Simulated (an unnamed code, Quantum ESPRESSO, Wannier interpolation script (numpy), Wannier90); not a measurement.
# Turning the moments of free-standing triangular Fe monolayer, spacing 3.024 A, part 2 of 2

The moments of free-standing triangular Fe monolayer, spacing 3.024 A are set along different axes. Does the Hall vector follow them, and does its size change?

unnamed code; PBEsol, plane waves, spinors with spin–orbit coupling; Wannier interpolation.

So far. Step 4 (Sums over the zone): On the meshes from coarse to fine the spin Hall component z:xy at 300 K reads -0.366, -0.364 and -0.366 (hbar/e) e²/h. The last step changes it by under 1 %, so at the Fermi energy the sum has settled for this model. Step 5 (SCF on spinors, the unnamed code): The run ends ferromagnetic, in the typed pattern.

## Step 6: The Wannier set

Level of this step: PBEsol plane-wave DFT on spinors with spin-orbit coupling, norm-conserving fully relativistic potentials; Wannier functions (unnamed code).

The Wannier step is made anew for this run.

Trial orbitals: Fe 4s, Fe 4p and Fe 3d (18 spinor functions). The windows are counted from the Fermi energy of the run before: outer to 38.0 eV above it, frozen to 3.0 eV.

Input file input.yaml:

```yaml
crystal:
  lattice:
    - [3.024, 0.0, 0.0]
    - [-1.512, 2.618861, 0.0]
    - [0.0, 0.0, 14.0]
  atoms:
    - { symbol: Fe, position: [0.0, 0.0, 0.5], spin: 2.8, spin_axis: [1.0, 0.0, 0.0] }
kpoints:
  mp_grid: { grid: [8, 8, 1] }
scf:
  occupations: { method: fermi_dirac, width: 0.05 }
  n_extra_bands: 12
  max_iter: 120
hamiltonian:
  xc: pbesol
  pseudopotentials: { kind: nc_fr }
magnetization:
  noncollinear: true
  spin_orbit: true
basis:
  ecutwfc: 980.0
checkpoint:
  read: ck
  post_process_only: true
output:
  wannier:
    kmesh: [5, 5, 1]
    projections:
      - { species: Fe, l: s, shell: 4 }
      - { species: Fe, l: p, shell: 4 }
      - { species: Fe, l: d, shell: 3 }
    seedname: w
    disentanglement: { window: [-6.4, 36.55], frozen_window: [-6.4, 1.55] }
```

Started as:

```console
$ dft run input.yaml --threads 2 --pin off --max-ram 6144MiB --backend cpu --events-out ev --progress --plain --runs-dir out
```

Numbers of over 12 decimals in the logs are rounded to 6 here.

The program printed:

```text
[...]
Fe: the file doesn't list 4p, so it is added from the neutral free atom
[...]
Crystal: 1 atoms, lattice volume = 110.872 Å³
Basis set: ecut = 980 eV, 7745 PW (Γ)
Bands: 28, of which v1, the nominal top of the filled ones, is band 16 counted from 1 (15 counted from 0)
Symmetry: 4 space group operations + 4 with time reversal
[...]
k-points: 21 of 64
[...]
--- Band table (eV; the first three rows and the last of 21) ---
  k-point 0: bands = [... 12 lower, -4.1401, -3.8588, -3.8526, -1.3581, -1.1727, -1.1726, -1.0375, -0.8476, ... 8 higher]
  k-point 1: bands = [... 12 lower, -4.0335, -4.0161, -3.8768, -1.3297, -1.3016, -1.2238, -1.0320, -0.7302, ... 8 higher]
  k-point 2: bands = [... 12 lower, -3.9923, -3.9361, -3.7382, -1.6744, -1.5269, -0.9976, -0.8082, -0.6512, ... 8 higher]
  k-point 20: bands = [... 12 lower, -3.9728, -2.1921, -1.8680, -1.7581, -1.1664, -1.0411, -0.6814, 0.6267, ... 8 higher]
[key lines of the parts left out:]
Magnetization: |M| = 3.1548 μB,  M = (+3.1548, +0.0000, +0.0000) μB
Free energy (F): -3403.745417 eV
Fermi energy:    -1.448323 eV
```

It took 7.2 min on 2 threads of Arm Neoverse V2, shared host; peak memory 2.1 GiB; 14 min of CPU time.

The run wrote the overlaps, projections and energies for the next step.

## Step 7: Interpolation on dense meshes

The script again builds its own model from the overlaps and sums it.

Input file berry.in:

```
seed = w
model = projections
fermi_energy = -1.44832
temperature = 300
threads = 2
electrons = 8
moments = 2.983 -0.000 0.000
meshes = 60 60 1  135 135 1  200 200 1
reduce_mesh = true
outer_window = -6.4 35.88
frozen_window = -6.4 1.55
subspace_iterations = 15
spread_steps = 150
start = atomic
l_leaves_out = 2  # p shells of the metals
broadening = 0.2
plane = -0.5 -0.5 -0.0  1 0 0  0 1 0
plane_points = 61
node_window = 0.2
node_mesh = 14
tight_binding_limit = true
bands_file = bands.tsv
path = 0 0 0  0.49999999 1.71e-08 0  0.33333332 0.33333336 0  0 0 0
check_window = 1.5
```

Started as:

```console
$ python berry.py berry.in
```

The program printed:

```text
Wannier interpolation of Berry-phase quantities

 bands 152, functions 18, k-points 25 (5 5 1), neighbours 8
 states in the outer window: 113 to 143; frozen: 12 to 14
 subspace: Omega_I = 14.0998 A^2 after 15 iterations; least singular value of the projections 1.74e-01; spread descent 150 steps; share on the trial orbitals 0.9630
 total spread 18.9152 A^2
   n      centre (A)                     spread (A^2)
   1   -0.1926   -0.1827    6.1464     1.6007
   2   -0.2316    0.0855    6.1145     1.6238
   3   -0.1923   -0.1815    7.8548     1.6013
   4   -0.2295    0.0853    7.8867     1.6255
   5    0.6760   -0.0830    6.9987     1.2445
   6    0.6987    0.0598    6.9970     1.2645
[...]
sums are averaged over 8 operations of the point group (4 with time reversal)
 Fermi level of the model for 8 electrons at 300 K: -1.5092 eV (-61 meV from the typed one)

 bands on the path within 1.5 eV of the Fermi level: miss against the run's own, r.m.s. 50.2 meV, largest 365 meV (538 levels)
 model ready after 6 s

 anomalous Hall conductivity at the Fermi level (S/cm)
   mesh            T = 0: yz          zx          xy    |  T: yz          zx          xy       seconds   points summed
   60   60    1         -0.4         0.0         0.0  |        -0.4         0.0         0.0       1.2      3600
  135  135    1         -0.3         0.0         0.0  |        -0.3         0.0         0.0       1.7      4900
  200  200    1         -0.3         0.0         0.0  |        -0.3         0.0         0.0       3.6     10525
 mesh 60 60 1: spin Hall z:xy x:yz y:zx     281.4       2.0       4.7; orbital     571.9    -204.8      19.4; Nernst   0.026   0.000   0.000
 mesh 135 135 1: spin Hall z:xy x:yz y:zx     293.3       2.0       4.9; orbital     573.3    -204.9      19.5; Nernst   0.028   0.000   0.000
 mesh 200 200 1: spin Hall z:xy x:yz y:zx     312.0       2.0       4.8; orbital     573.2    -205.0      19.6; Nernst   0.028   0.000   0.000
 without the off-diagonal position elements, mesh 135 135 1, at T:        -2.6         0.0         0.0
 largest part removed by the averaging on the shifted mesh 60 60 1 (noise of model and mesh): ahc 7, shc 62, ohc 17

 at the Fermi level, T = 300 K: states below 8.000, density of states 2.343 /eV a cell
 anomalous Nernst conductivity yz zx xy (A/(m K)):     0.028     0.000     0.000
 plasma energies xx yy zz (eV):    3.351    3.348    0.000
 spin moment of the model (muB):    3.305    0.000    0.000
 orbital moment about the atoms (muB):   0.1226   0.0000   0.0000
 spin Hall conductivity ((hbar/e) S/cm); rows current, columns field
   x         0.0        0.0        0.0
             0.0        0.0        2.0
             0.0       -0.6        0.0
   y         0.0        0.0        0.2
             0.0        0.0        0.0
             4.8        0.0        0.0
   z         0.0      312.0        0.0
          -278.2        0.0        0.0
             0.0        0.0        0.0
 orbital (atom-centred) Hall conductivity ((hbar/e) S/cm); rows current, columns field
   x         0.0        0.0        0.0
             0.0        0.0     -205.0
             0.0      -17.8        0.0
   y         0.0        0.0      206.4
             0.0        0.0        0.0
            19.6        0.0        0.0
   z         0.0      573.2        0.0
          -576.1        0.0        0.0
             0.0        0.0        0.0
[...]
curvature map on 61 x 61 points: largest |Omega| x y z (A^2)        0.5        0.8       22.9

 touching points of neighbouring bands within 0.2 eV: 0 found (0 s; the search isn't exhaustive)
    k (fractional)              lower band  E-EF (eV)  Chern number

 done after 14 s
```

Elapsed: 15 s, on 2 threads; peak memory 0.39 GiB.

The model misses the run's bands near the Fermi energy by more than 50 meV r.m.s. or 400 meV, so its sums are not taken as properties.

Read from the output:

```yaml
least_singular_value_of_the_projections: 0.1738
miss_along_the_path_near_the_fermi_energy_r_m_s: 0.05025 eV
miss_along_the_path_near_the_fermi_energy_largest: 0.3647 eV
```

## Step 8: What came out

```json
{
  "comparison": "none obtained"
}
```

Fewer than two runs gave values that stand (spin along (1.00, 0.00, 0.00): the model missed its limits), so the series gives no comparison.

[Logs and program files are shortened in this print: banners, set-up blocks, solver, clock and traceback lines can be left out without a mark of their own.]

[Logs are printed without paths, hosts, clocks, repeated set-up lines and the standing remarks that a program may print on its own settings, such as how far it seeks lower states.]

[Hosts, paths, dates, database ids (printed as entryN), source tags and the programs' standing remarks are cut or masked in the printed files.]

[Where a cell is said to come from a database of computed structures, the database is the Materials Project.]

[Lattice constants of own cells that a recipe calls measured were typed without a cited source.]

[This study's Quantum ESPRESSO runs used version 7.5.]
